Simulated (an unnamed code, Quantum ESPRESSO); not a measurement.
# puckered SnS, 1 layer: biaxial strain by an ASE script, part 2 of 2

How do the band edges of puckered SnS, 1 layer move against the vacuum when the sheet is stretched?

Quantum ESPRESSO 7.5; plane-wave DFT, PBE, GBRV ultrasoft pseudopotentials; geometry by the unnamed code with PAW datasets.

So far: Set-up; Relaxation with the unnamed code.

**3. The script**

Under ESM bc1 levels count from the vacuum, or from the mean of the two vacuum levels where the sheet has a dipole, so band edges at unlike strains can be compared.

Level of this step: plane-wave DFT, PBE, GBRV ultrasoft pseudopotentials (Quantum ESPRESSO 7.5).

run.py

```python
import json
import numpy as np
from ase import Atoms
from ase.calculators.espresso import Espresso, EspressoProfile

profile = EspressoProfile(command='mpirun -n 2 pw.x -nk 2', pseudo_dir='../pseudo')
pseudopotentials = {'S': 's_pbe_v1.4.uspp.F.UPF', 'Sn': 'sn_pbe_v1.4.uspp.F.UPF'}
system = {'ecutwfc': 40, 'ecutrho': 200, 'occupations': 'smearing', 'smearing': 'fd', 'degauss': 0.002}


def calculator(name, kpts, **extra):
    data = dict(control=dict(tprnfor=True, verbosity='high', disk_io='none'),
                system=system | extra,
                electrons=dict(conv_thr=1e-09, mixing_beta=0.4, mixing_mode='plain',
                               electron_maxstep=100))
    return Espresso(profile=profile, directory=name, pseudopotentials=pseudopotentials, kpts=kpts, input_data=data)


def centre(atoms):
    z = atoms.positions[:, 2]
    atoms.positions[:, 2] -= (z.max() + z.min()) / 2  # ESM wants the slab about z = 0
    return atoms

sheet = Atoms(
    ['Sn', 'S', 'S', 'Sn'],
    scaled_positions=[
        [0.0424601666, 0.0000000000, 0.4189396160],
        [0.4575394631, 0.5000000000, 0.4355403648],
        [0.9575399091, 0.0000000000, 0.5644596891],
        [0.5424604613, 0.5000000000, 0.5810603301]],
    cell=[
        [4.336399933038, 0.000000000000, 0.000000000000],
        [0.000000000000, 4.065930230362, 0.000000000000],
        [0.000000000000, 0.000000000000, 17.637600000000]],
    pbc=True)

rows = []
for strain in [-0.03, -0.015, 0.0, 0.015, 0.03]:
    atoms = sheet.copy()
    atoms.set_cell(sheet.cell.array * [[1 + strain], [1 + strain], [1]], scale_atoms=True)
    atoms = centre(atoms)
    atoms.calc = calculator(f's{strain:+.3f}', (10, 10, 1), assume_isolated='esm', esm_bc='bc1', nbnd=24)
    energy = atoms.get_potential_energy()
    levels = np.array([atoms.calc.get_eigenvalues(kpt=i) for i in range(len(atoms.calc.get_ibz_k_points()))])
    top, bottom = levels[:, 19].max(), levels[:, 20].min()
    direct = (levels[:, 20] - levels[:, 19]).min()
    rows.append([strain, energy, top, bottom, direct])
    print(f'strain {strain:+.3f}: E = {energy:.5f} eV, valence top {top:.3f}, conduction bottom {bottom:.3f}, '
          f'gap {bottom - top:.3f}, least direct gap {direct:.3f} eV')

x, energy, top, bottom, direct = np.array(rows).T
area = np.linalg.norm(np.cross(*sheet.cell[:2]))
stiffness = np.polyfit(x, energy, 2)[0] / area * 16.0218  # C11 + C12, heights clamped
print(f'valence and conduction edges move by {np.polyfit(x, top, 1)[0]:.2f} and {np.polyfit(x, bottom, 1)[0]:.2f} eV per unit biaxial strain')
print(f'C11 + C12 with clamped heights: {stiffness:.1f} N/m')
json.dump(dict(rows=rows, stiffness=stiffness), open('result.json', 'w'))
```

Started as:

```
> OMP_NUM_THREADS=1 python run.py
```

The program printed:

```text
strain -0.030: E = -4990.38771 eV, valence top -4.409, conduction bottom -3.093, gap 1.316, least direct gap 1.539 eV
strain -0.015: E = -4990.45291 eV, valence top -4.539, conduction bottom -3.109, gap 1.430, least direct gap 1.588 eV
strain +0.000: E = -4990.47339 eV, valence top -4.660, conduction bottom -3.155, gap 1.506, least direct gap 1.635 eV
strain +0.015: E = -4990.45548 eV, valence top -4.773, conduction bottom -3.198, gap 1.575, least direct gap 1.679 eV
strain +0.030: E = -4990.40497 eV, valence top -4.876, conduction bottom -3.239, gap 1.637, least direct gap 1.718 eV
valence and conduction edges move by -7.78 and -2.54 eV per unit biaxial strain
C11 + C12 with clamped heights: 77.8 N/m
```

The input that ASE wrote for the first run, and its log:

```
&CONTROL
   verbosity        = 'high'
   tprnfor          = .true.
   disk_io          = 'none'
   pseudo_dir       = '../pseudo'
/
&SYSTEM
   nbnd             = 24
   ecutwfc          = 40
   ecutrho          = 200
   occupations      = 'smearing'
   degauss          = 0.002
   smearing         = 'fd'
   assume_isolated  = 'esm'
   esm_bc           = 'bc1'
   ntyp             = 2
   nat              = 4
   ibrav            = 0
/
&ELECTRONS
   electron_maxstep = 100
   conv_thr         = 1e-09
   mixing_mode      = 'plain'
   mixing_beta      = 0.4
/
&IONS
/
&CELL
/
&FCP
/
&RISM
/
ATOMIC_SPECIES
Sn 118.71 sn_pbe_v1.4.uspp.F.UPF
S 32.06 s_pbe_v1.4.uspp.F.UPF

K_POINTS automatic
10 10 1  0 0 0

CELL_PARAMETERS angstrom
4.20630793504686 0.00000000000000 0.00000000000000
0.00000000000000 3.94395232345114 0.00000000000000
0.00000000000000 0.00000000000000 17.63760000000000

ATOMIC_POSITIONS angstrom
Sn 0.1786005357 0.0000000000 -1.4297101535  
S 1.9245518742 1.9719761617 -1.1369127865  
S 4.0277077178 0.0000000000 1.1369146878  
Sn 2.2817557428 1.9719761617 1.4297101535
```

```text
Program PWSCF v.7.5 starts
[citation notice left out]

     Parallel version (MPI & OpenMP), running on       2 processor cores
     Number of MPI processes:                 2
     Threads/MPI process:                     1

     MPI processes distributed on     1 nodes
[... 1 line left out ...]

Warning: card &CELL ignored
Warning: card &FCP ignored
Warning: card &RISM ignored

     Current dimensions of program PWSCF are:
     Max number of different atomic species (ntypx) = 10
     Max number of k-points (npk) =  40000
     Max angular momentum in pseudopotentials (lmaxx) =  4
     Message from routine setup:
     using ibrav=0 with symmetry is DISCOURAGED, use correct ibrav instead

     K-points division:     npool     =       2
     Subspace diagonalization in iterative solution of the eigenvalue problem:
     a serial algorithm will be used

     G-vector sticks info
     --------------------
     sticks:   dense  smooth     PW     G-vecs:    dense   smooth      PW
     Sum         943     743    221                94357    67341   10937

     Using Slab Decomposition

     bravais-lattice index     =            0
     lattice parameter (alat)  =       7.9488  a.u.
     unit-cell volume          =    1974.5531 (a.u.)^3
     number of atoms/cell      =            4
     number of atomic types    =            2
     number of electrons       =        40.00
     number of Kohn-Sham states=           24
     kinetic-energy cutoff     =      40.0000  Ry
     charge density cutoff     =     200.0000  Ry
     scf convergence threshold =      1.0E-09
     mixing beta               =       0.4000
     number of iterations used =            8  plain     mixing
     Exchange-correlation=  SLA  PW   PBX  PBC
                           (   1   4   3   4   0   0   0)

     Effective Screening Medium Method
     =================================
     Boundary Conditions: Vacuum-Slab-Vacuum
     total charge in unit cell        =   0.0000
     grid points for fit at edges     =        4

[... 10 lines left out ...]
     PseudoPot. # 1 for Sn read from file:
     ../pseudo/sn_pbe_v1.4.uspp.F.UPF
     Pseudo is Ultrasoft + core correction, Zval = 14.0
     Generated by new atomic code, or converted to UPF format
     Using radial grid of  891 points,  6 beta functions with:
                l(1) =   0
                l(2) =   0
                l(3) =   1
                l(4) =   1
                l(5) =   2
                l(6) =   2
     Q(r) pseudized with  8 coefficients,  rinner =    1.350   1.350   1.350
                                                       1.350   1.350

     PseudoPot. # 2 for S  read from file:
     ../pseudo/s_pbe_v1.4.uspp.F.UPF
     Pseudo is Ultrasoft + core correction, Zval =  6.0
     Generated by new atomic code, or converted to UPF format
     Using radial grid of  907 points,  6 beta functions with:
                l(1) =   0
[... 876 lines left out ...]
     estimated scf accuracy    <          9.2E-10 Ry
     smearing contrib. (-TS)   =      -0.00000000 Ry
     internal energy E=F+TS    =    -366.78676329 Ry

     The total energy is F=E-TS. E is the sum of the following terms:
     one-electron contribution =     930.73199695 Ry
     hartree contribution      =    -458.66863089 Ry
     xc contribution           =    -102.87939076 Ry
     ewald contribution        =    -735.97073859 Ry

     convergence has been achieved in  28 iterations

     negative rho (up, down):  5.246E-05 0.000E+00

     Forces acting on atoms (cartesian axes, Ry/au):

     atom    1 type  1   force =    -0.01104925    0.00000000   -0.01081889
     atom    2 type  2   force =     0.01104925    0.00000000   -0.00034803
     atom    3 type  2   force =     0.01104925    0.00000000    0.00034803
     atom    4 type  1   force =    -0.01104925   -0.00000000    0.01081889
     The non-local contrib.  to forces
     atom    1 type  1   force =     0.28308313    0.00000000    0.54372966
     atom    2 type  2   force =    -0.06276525    0.00000000    0.12804757
     atom    3 type  2   force =    -0.06276525    0.00000000   -0.12804757
     atom    4 type  1   force =     0.28308313    0.00000000   -0.54372966
     The ionic contribution  to forces
     atom    1 type  1   force =    -1.63170885   -0.00000000  -62.61929938
     atom    2 type  2   force =     1.63170597    0.00000000  -22.86002414
     atom    3 type  2   force =     1.63170690   -0.00000000   22.86004397
     atom    4 type  1   force =    -1.63170402    0.00000000   62.61927955
     The local contribution  to forces
     atom    1 type  1   force =     1.33803275    0.00000000   62.06781151
     atom    2 type  2   force =    -1.56115370    0.00000000   22.73847024
     atom    3 type  2   force =    -1.56116927    0.00000000  -22.73852137
     atom    4 type  1   force =     1.33783524    0.00000000  -62.06781191
     The core correction contribution to forces
     atom    1 type  1   force =    -0.00033257    0.00000000   -0.00307499
     atom    2 type  2   force =     0.00330148   -0.00000000   -0.00685494
     atom    3 type  2   force =     0.00330312    0.00000000    0.00685664
     atom    4 type  1   force =    -0.00035185    0.00000000    0.00307499
     The Hubbard contrib.    to forces
     atom    1 type  1   force =     0.00000000    0.00000000    0.00000000
     atom    2 type  2   force =     0.00000000    0.00000000    0.00000000
     atom    3 type  2   force =     0.00000000    0.00000000    0.00000000
     atom    4 type  1   force =     0.00000000    0.00000000    0.00000000
     The SCF correction term to forces
     atom    1 type  1   force =     0.00000324   -0.00000000    0.00000420
     atom    2 type  2   force =    -0.00001179    0.00000000   -0.00000155
     atom    3 type  2   force =    -0.00001179    0.00000000    0.00000155
     atom    4 type  1   force =     0.00000324   -0.00000000   -0.00000420

     Total force =     0.026883     Total SCF correction =     0.000018
     Message from routine punch:
     Nothing written, as per user request (disk_io='none')

[... 1 line left out ...]

[... 1 line left out ...]

[... 1 line left out ...]

[... 3 lines left out ...]

[... 1 line left out ...]

[... 2 lines left out ...]

[... 1 line left out ...]

[... 1 line left out ...]

=------------------------------------------------------------------------------=
   JOB DONE.
=------------------------------------------------------------------------------=
```

Read from the output:

| Property | Result |
| --- | --- |
| biaxial stiffness | 77.83 N/m |

Table of band edge from the vacuum level by biaxial strain:

```tsv
biaxial strain (%)	valence top (eV)	conduction bottom (eV)
-3.00	-4.41	-3.09
-1.50	-4.54	-3.11
0.00	-4.66	-3.15
1.50	-4.77	-3.20
3.00	-4.88	-3.24
```

The gap by biaxial strain:

```tsv
biaxial strain (%)	on the mesh (eV)	least direct (eV)
-3.00	1.32	1.54
-1.50	1.43	1.59
0.00	1.51	1.64
1.50	1.57	1.68
3.00	1.64	1.72
```

Table of energy over the lowest by biaxial strain:

```tsv
biaxial strain (%)	energy over the lowest (meV)
-3.00	85.7
-1.50	20.5
0.00	0
1.50	17.9
3.00	68.4
```

**4. The script: PBE, SSSP efficiency**

Level of this step: plane-wave DFT, PBE, SSSP efficiency pseudopotentials (Quantum ESPRESSO 7.5).

run.py is the input of step 3 with these lines changed:

```diff
@@ -6,4 +6,4 @@
 profile = EspressoProfile(command='mpirun -n 2 pw.x -nk 2', pseudo_dir='../pseudo')
-pseudopotentials = {'S': 's_pbe_v1.4.uspp.F.UPF', 'Sn': 'sn_pbe_v1.4.uspp.F.UPF'}
-system = {'ecutwfc': 40, 'ecutrho': 200, 'occupations': 'smearing', 'smearing': 'fd', 'degauss': 0.002}
+pseudopotentials = {'S': 's_pbe_v1.4.uspp.F.UPF', 'Sn': 'Sn_pbe_v1.uspp.F.UPF'}
+system = {'ecutwfc': 45, 'ecutrho': 360, 'occupations': 'smearing', 'smearing': 'fd', 'degauss': 0.002}
```

Started as:

```
> OMP_NUM_THREADS=1 python run.py
```

The program printed:

```text
strain -0.030: E = -5099.27968 eV, valence top -4.408, conduction bottom -3.092, gap 1.315, least direct gap 1.539 eV
strain -0.015: E = -5099.34656 eV, valence top -4.537, conduction bottom -3.107, gap 1.430, least direct gap 1.589 eV
strain +0.000: E = -5099.36841 eV, valence top -4.659, conduction bottom -3.153, gap 1.506, least direct gap 1.636 eV
strain +0.015: E = -5099.35169 eV, valence top -4.771, conduction bottom -3.196, gap 1.575, least direct gap 1.679 eV
strain +0.030: E = -5099.30223 eV, valence top -4.874, conduction bottom -3.237, gap 1.637, least direct gap 1.719 eV
valence and conduction edges move by -7.79 and -2.53 eV per unit biaxial strain
C11 + C12 with clamped heights: 78.2 N/m
```

Read from the output:

```
biaxial stiffness : 78.25 N/m
```

Band edge from the vacuum level against biaxial strain:

```tsv
biaxial strain (%)	valence top (eV)	conduction bottom (eV)
-3.00	-4.41	-3.09
-1.50	-4.54	-3.11
0.00	-4.66	-3.15
1.50	-4.77	-3.20
3.00	-4.87	-3.24
```

Table of gap by biaxial strain:

```tsv
biaxial strain (%)	on the mesh (eV)	least direct (eV)
-3.00	1.32	1.54
-1.50	1.43	1.59
0.00	1.51	1.64
1.50	1.58	1.68
3.00	1.64	1.72
```

Table of energy over the lowest by biaxial strain:

```tsv
biaxial strain (%)	energy over the lowest (meV)
-3.00	88.7
-1.50	21.9
0.00	0
1.50	16.7
3.00	66.2
```

**5. Worked from the printed numbers**

Under equal strain ε in the plane, E = A ((C11 + C22)/2 + C12) ε². From the points at ±1.5 %: d²E/dε² = (20.48 + 17.91 − 2 × 0.00) meV / 0.015² = 171 eV, and 171/(2 × 17.631 Å²) × 16.02 = 78 N/m.

**6. Outcome**

| Item | Value |
| --- | --- |
| (C11 + C22)/2 + C12, heights clamped, PBE, GBRV ultrasoft | 78 N/m |
| gap on the mesh at zero strain, PBE, GBRV ultrasoft | 1.51 eV |
| valence top below the vacuum at zero strain, PBE, GBRV ultrasoft | 4.66 eV |
| shift of the valence top per unit biaxial strain, PBE, GBRV ultrasoft | -7.8 eV |
| shift of the conduction bottom per unit biaxial strain, PBE, GBRV ultrasoft | -2.5 eV |
| (C11 + C22)/2 + C12, heights clamped, PBE, SSSP efficiency | 78 N/m |
| gap on the mesh at zero strain, PBE, SSSP efficiency | 1.51 eV |
| valence top below the vacuum at zero strain, PBE, SSSP efficiency | 4.66 eV |
| shift of the valence top per unit biaxial strain, PBE, SSSP efficiency | -7.8 eV |
| shift of the conduction bottom per unit biaxial strain, PBE, SSSP efficiency | -2.5 eV |

In words: The sheet's biaxial stiffness comes to 78 N/m and its gap at zero strain to 1.51 eV (PBE, GBRV ultrasoft). From −3 % to +3 % the gap on the mesh goes from 1.32 to 1.64 eV; it is indirect at every strain. Heights are clamped under strain, which makes a sheet with several atomic planes too stiff. Semilocal gaps are too small. Spin-orbit coupling is left out; depending on the atoms that carry the levels of interest, it can split and shift them by tens to hundreds of meV.

[Logs are printed without paths, hosts, clocks, repeated set-up lines and the standing remarks that a program may print on its own settings, such as how far it seeks lower states.]

[Hosts, paths, dates, database ids (printed as entryN), source tags and the programs' standing remarks are cut or masked in the printed files.]

[Maps of the electrostatic potential energy from the unnamed code leave out the sawtooth potential of an applied field or a dipole correction, so their vacuum need not be flat; planar profiles and work functions include it.]
